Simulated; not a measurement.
# Spin valve V(110) / 2 Fe(110) / 7 V(110) / 2 Fe(110) / V(110) and its spacer series, part 2 of 2

Aim: conductance with parallel and antiparallel films against the spacer's thickness, first V(110) / 2 Fe(110) / 7 V(110) / 2 Fe(110) / V(110).

unnamed code; plane-wave DFT, PBE, PAW files, collinear spin; ballistic transport by layer matching (Landauer), zero bias; PAW set soft_1.

So far, junction conductance per cell (G₀): step 2 (parallel, 7-layer spacer) 0.472; step 3 (antiparallel, 7-layer spacer, alignment antiparallel) 0.247; step 6 (parallel, 8-layer spacer, spacer layers 8) 0.477; step 7 (antiparallel, 8-layer spacer, spacer layers 8, alignment antiparallel) 0.265. Also lead conductance per cell (G₀): 1.70 in steps 2, 3, 6 and 7.

**8. Magnetoresistance, 8-layer spacer**

This step: plane-wave DFT, PBE, PAW files, collinear spin; ballistic transport by layer matching (Landauer), zero bias; (parallel - antiparallel) / antiparallel conductance; PAW set soft_1.

This step gave:

- parallel: 5.71e14
- antiparallel: 3.18e14
- magnetoresistance: 79.82 %

Parallel films pass 0.571 and antiparallel ones 0.318×10¹⁵ S/m², a magnetoresistance of 80 %: one spin passes both films easily only when they are parallel.

**9. Coupling energy, 8-layer spacer**

This step: plane-wave DFT, PBE, PAW files, collinear spin; ballistic transport by layer matching (Landauer), zero bias; (E parallel - E antiparallel) / 2A, printed in mJ/m^2; PAW set soft_1.

This step gave:

```yaml
e_parallel_less_e_antiparallel: -0.001367 eV
coupling_of_the_two_films: -1.692 mJ/m²
```

The parallel state lies lower, by 1.4 meV per cell.

**10. Parallel, 9-layer spacer, spacer layers 9**

The spacer grows to 9 layers, parallel moments first.

T

This step: plane-wave DFT, PBE, PAW files, collinear spin; ballistic transport by layer matching (Landauer), zero bias; PAW set soft_1.

System of this step: V(110) / 2 Fe(110) / 9 V(110) / 2 Fe(110) / V(110). The cell holds 22 atoms: 18 V and 4 Fe. Cell: a = 2.621 Å, b = 2.621 Å, c = 45.790 Å, α = 90.0°, β = 90.0°, γ = 109.5°. It derives from V and Fe. Regions: lead, 9 atoms (9 V); films, 13 atoms (4 Fe and 9 V). The structure is stacked along c, and the current runs across the ab planes.

input.yaml reads:

```yaml
crystal:
  lattice:
    - [1.513, -2.1397051199, 0.0]
    - [1.513, 2.1397051199, 0.0]
    - [0.0, 0.0, 45.790194493]
  atoms:
    - { symbol: V, position: [0.0, 0.0, 0.0233642283] }
    - { symbol: V, position: [0.5, 0.5, 0.070092685] }
    - { symbol: V, position: [0.0, 0.0, 0.1168211417] }
    - { symbol: V, position: [0.5, 0.5, 0.1635495984] }
    - { symbol: Fe, position: [0.0, 0.0, 0.2067747992], spin: 3.0 }
    - { symbol: Fe, position: [0.5, 0.5, 0.2464967441], spin: 3.0 }
    - { symbol: V, position: [0.0, 0.0, 0.2897219449] }
    - { symbol: V, position: [0.5, 0.5, 0.3364504016] }
    - { symbol: V, position: [0.0, 0.0, 0.3831788583] }
    - { symbol: V, position: [0.5, 0.5, 0.429907315] }
    - { symbol: V, position: [0.0, 0.0, 0.4766357717] }
    - { symbol: V, position: [0.5, 0.5, 0.5233642283] }
    - { symbol: V, position: [0.0, 0.0, 0.570092685] }
    - { symbol: V, position: [0.5, 0.5, 0.6168211417] }
    - { symbol: V, position: [0.0, 0.0, 0.6635495984] }
    - { symbol: Fe, position: [0.5, 0.5, 0.7067747992], spin: 3.0 }
    - { symbol: Fe, position: [0.0, 0.0, 0.7464967441], spin: 3.0 }
    - { symbol: V, position: [0.5, 0.5, 0.7897219449] }
    - { symbol: V, position: [0.0, 0.0, 0.8364504016] }
    - { symbol: V, position: [0.5, 0.5, 0.8831788583] }
    - { symbol: V, position: [0.0, 0.0, 0.929907315] }
    - { symbol: V, position: [0.5, 0.5, 0.9766357717] }
magnetization:
  spin_polarized: true
kpoints:
  mp_grid: { grid: [17, 17, 1] }
hamiltonian:
  xc: pbe
  pseudopotentials: { kind: paw, paw: { folder: soft_1 } }
scf:
  occupations: { method: fermi_dirac, width: 0.05 }
output:
  transmission:
    leads: [[0, 1]]
    kmesh: [20, 20]
    e_range: [-0.27, 0.27]
    de: 0.036
  write_potential: true
  write_density: true
  volumetric_format: npy
```

Launch:

```sh
$ dft run input.yaml --threads 8 --pin off --max-ram 15360MiB --backend cpu --events-out ev --progress --plain --runs-dir out
```

Run time: 8 min. Hardware: 8 threads of Intel Xeon at 2.70GHz, shared host; peak memory 6.9 GiB; 54 min of CPU time.

Numbers from this step:

```
free energy                                                                : -70345.7157 eV
energy at zero smearing                                                    : -70345.5724 eV
Fermi energy                                                               : 16.32 eV
magnetization                                                              : 5.978 μB
absolute magnetization                                                     : 10.71 μB
step of the lead's potential                                               : 5.7 meV
ballistic conductance of the lead                                          : 2.03e15 S/m²
estimated errors of the lead's conductance                                 : 0, 7.6, 0.8 % (band edges, k-mesh, distance from neutral)
lead conductance per cell                                                  : 1.699 G₀
conductance of the junction                                                : 5.63e14 S/m²
junction conductance per cell                                              : 0.4705 G₀
estimated errors of the junction's conductance                             : 0.7, 2.4, 10.6, 8.6, 0.5 % (energy step, band edges, k-mesh, leads' steps, distance from neutral)
area resistance that the stack adds (contact term taken off, spin by spin) : 1.199 fΩ m²
```

Per spin. The transmission, zone mean by energy, zero at the Fermi level:

| energy (eV) | T up | T down |
| --- | --- | --- |
| -0.270 | 0.204 | 0.714 |
| -0.234 | 0.243 | 0.754 |
| -0.198 | 0.257 | 0.748 |
| -0.162 | 0.295 | 0.697 |
| -0.126 | 0.275 | 0.708 |
| -0.090 | 0.300 | 0.697 |
| -0.054 | 0.287 | 0.694 |
| -0.018 | 0.311 | 0.652 |
| 0.018 | 0.300 | 0.630 |
| 0.054 | 0.323 | 0.605 |
| 0.090 | 0.352 | 0.567 |
| 0.126 | 0.332 | 0.539 |
| 0.162 | 0.300 | 0.535 |
| 0.198 | 0.304 | 0.547 |
| 0.234 | 0.272 | 0.477 |
| 0.270 | 0.264 | 0.474 |

The conductance of the junction is 5.6e14 S/m², 1.8 times the 3.2e14 S/m² of the last finished run.

**11. Antiparallel, 9-layer spacer, spacer layers 9, alignment antiparallel**

l

Edit input.yaml of step 10 so:

```diff
@@ -21,4 +21,4 @@
     - { symbol: V, position: [0.0, 0.0, 0.6635495984] }
-    - { symbol: Fe, position: [0.5, 0.5, 0.7067747992], spin: 3.0 }
-    - { symbol: Fe, position: [0.0, 0.0, 0.7464967441], spin: 3.0 }
+    - { symbol: Fe, position: [0.5, 0.5, 0.7067747992], spin: -3.0 }
+    - { symbol: Fe, position: [0.0, 0.0, 0.7464967441], spin: -3.0 }
     - { symbol: V, position: [0.5, 0.5, 0.7897219449] }
```

The job ended after 6.2 min (8 threads; peak memory 6.4 GiB).

Numbers from this step:

```
free energy                                                                : -70345.7158 eV
energy at zero smearing                                                    : -70345.5731 eV
absolute magnetization                                                     : 10.73 μB
step of the lead's potential                                               : 6.7 meV
estimated errors of the lead's conductance                                 : 0, 7.6, 0.9 % (band edges, k-mesh, distance from neutral)
lead conductance per cell                                                  : 1.698 G₀
conductance of the junction                                                : 3.07e14 S/m²
junction conductance per cell                                              : 0.2566 G₀
estimated errors of the junction's conductance                             : 2, 5.3, 15.1, 1641, 0.1 % (energy step, band edges, k-mesh, leads' steps, distance from neutral)
area resistance that the stack adds (contact term taken off, spin by spin) : 2.764 fΩ m²
```

Per spin. The transmission, zone mean by energy, zero at the Fermi level:

| energy (eV) | T up | T down |
| --- | --- | --- |
| -0.270 | 0.180 | 0.175 |
| -0.234 | 0.201 | 0.200 |
| -0.198 | 0.230 | 0.229 |
| -0.162 | 0.219 | 0.219 |
| -0.126 | 0.248 | 0.248 |
| -0.090 | 0.262 | 0.262 |
| -0.054 | 0.267 | 0.267 |
| -0.018 | 0.252 | 0.252 |
| 0.018 | 0.248 | 0.248 |
| 0.054 | 0.258 | 0.258 |
| 0.090 | 0.253 | 0.252 |
| 0.126 | 0.236 | 0.236 |
| 0.162 | 0.227 | 0.227 |
| 0.198 | 0.243 | 0.242 |
| 0.234 | 0.231 | 0.231 |
| 0.270 | 0.212 | 0.212 |

The conductance of the junction is 3.1e14 S/m², 45 % under the 5.6e14 S/m² of the last finished run. The estimate from the leads' steps, 1641 %, is larger still.

**12. Cost and result by level**

Times are for 8 threads of Intel Xeon at 2.70GHz, shared host. The runs compared:

| no. | spacer layers | alignment | conductance of the junction (S/m²) | magnetization (μB) | time | memory (GiB) |
| --- | --- | --- | --- | --- | --- | --- |
| 1 | 7 | parallel | 5.65e14 | 5.919 | 6.2 min | 5.8 |
| 2 | 7 | antiparallel | 2.96e14 | -1.75e-6 | 8.6 min | 6.0 |
| 3 | 8 | parallel | 5.71e14 | 5.927 | 6.7 min | 5.8 |
| 4 | 8 | antiparallel | 3.18e14 | 0 | 5.4 min | 5.5 |
| 5 | 9 | parallel | 5.63e14 | 5.978 | 8 min | 6.9 |
| 6 | 9 | antiparallel | 3.07e14 | 0 | 6.2 min | 6.4 |

**13. Magnetoresistance, 9-layer spacer**

This step: plane-wave DFT, PBE, PAW files, collinear spin; ballistic transport by layer matching (Landauer), zero bias; (parallel - antiparallel) / antiparallel conductance; PAW set soft_1.

This step gave:

* parallel: 5.63e14
* antiparallel: 3.07e14
* magnetoresistance: 83.35 %

Parallel films pass 0.563 and antiparallel ones 0.307×10¹⁵ S/m², a magnetoresistance of 83 %: one spin passes both films easily only when they are parallel.

**14. Coupling energy, 9-layer spacer**

This step: plane-wave DFT, PBE, PAW files, collinear spin; ballistic transport by layer matching (Landauer), zero bias; (E parallel - E antiparallel) / 2A, printed in mJ/m^2; PAW set soft_1.

Numbers from this step:

```
E parallel less E antiparallel : 6.36e-4 eV
coupling of the two films      : 0.7874 mJ/m²
```

The antiparallel state lies lower, by 0.64 meV per cell, too little to trust at these settings.

**15. Magnetoresistance against the spacer**

This step: plane-wave DFT, PBE, PAW files, collinear spin; ballistic transport by layer matching (Landauer), zero bias; against the spacer's thickness; PAW set soft_1.

Table of magnetoresistance by spacer:

| spacer (layers) | magnetoresistance (%) |
| --- | --- |
| 7.000 | 90.8 |
| 8.000 | 79.8 |
| 9.000 | 83.3 |

**16. Coupling against the spacer**

The coupling of the two films by spacer:

| spacer (layers) | coupling of the two films (mJ/m²) |
| --- | --- |
| 7.000 | 3.32 |
| 8.000 | -1.69 |
| 9.000 | 0.787 |

**17. Summary of results**

```yaml
magnetoresistance_7_spacer_layers: 90.8 %
magnetoresistance_8_spacer_layers: 79.8 %
magnetoresistance_9_spacer_layers: 83.3 %
e_parallel_less_e_antiparallel_7_spacer_layers: 2.69 meV
e_parallel_less_e_antiparallel_8_spacer_layers: -1.37 meV
e_parallel_less_e_antiparallel_9_spacer_layers: 0.636 meV
```

What this shows: The ballistic magnetoresistance lies between 80 and 91 % over these spacers. The energy difference changes sign 2 times along the series. Oscillations are known from such multilayers, but so few spacers, one k-point along the stack and the coupling across the lead don't show one. The cell repeats, so the films also couple across the lead, and with one k-point along the stack and this mesh differences under about 1 meV aren't converged. Interfaces are ideal and not relaxed. One magnetic start was tried for each arrangement, and the two spins conduct in parallel without mixing. The program's error estimates for the conductances, leads' steps apart, run from 11 to 18 %. The program's estimate of the error from the leads' steps alone runs to 1641 %, although the steps are small; only longer leads would test it. Fe(110) is stretched by 5.6 % in plane to fit V(110), at its own atomic volume.

[Logs are printed without paths, hosts, clocks, repeated set-up lines and the standing remarks that a program may print on its own settings, such as how far it seeks lower states.]

[Hosts, paths, dates, database ids (printed as entryN), source tags and the programs' standing remarks are cut or masked in the printed files.]
